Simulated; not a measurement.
Records of electronic-structure calculations.

**Surface bands of Ge(111)-(1x1)-In, T4 site, H below**

The cell holds 12 atoms: 1 H, 10 Ge and 1 In. Cell: a = 4.002 Å, b = 4.002 Å, c = 34.988 Å, α = 90.0°, β = 90.0°, γ = 120.0°. Vacuum lies along c.

- method: plane-wave DFT, PBE, built-in PAW (and 2 further levels or steps)
- program: unnamed code
- settings of one run: cutoff 420 eV, 12×12×1 k-mesh, smearing width 0.05 eV, surface Ge(111)-(1x1)-In, T4 site, H below
- cost: 5 runs, 29 min in all on 4 threads of Arm Neoverse V2, shared host (the runs of this entry)
- notes: The program’s warnings: xc potential rough in thin density. The in-plane lattice is held at a typed value, so part of the relaxation answers the strain against the functional’s own lattice constant. Image-potential states are missing at this level, since the potential falls off too fast in the vacuum.
- work function, upper face: 3.73 eV
- work function, lower face: 4.26 eV
- largest split over 2k that stays linear in k: 0.283 eV Å
- surface-weighted level nearest the Fermi level at the zone centre: 0.326 eV
- surface-weighted level nearest the Fermi level at K: 0.0324 eV
- surface-weighted level nearest the Fermi level at M: -2.20 eV

4 levels at the symmetry points, from 3 eV under the Fermi level to 2.0 eV over it, pass the bound for weight on the outer layers; the nearest lies at +0.03 eV at K. Levels are listed where the outer two layers of both faces together hold 0.3 more of the projected weight than an even spread would give them (0.9 at most); these levels are without spin-orbit coupling; free-electron-like surface states are only partly caught by such projections, and levels that are merely confined by the slab can pass too.

[Hosts, paths, dates, database ids (printed as entryN), source tags and the programs' standing remarks are cut or masked in the printed files.]

[Maps of the electrostatic potential energy from the program leave out the sawtooth potential of an applied field or a dipole correction, so their vacuum need not be flat; planar profiles and work functions include it.]
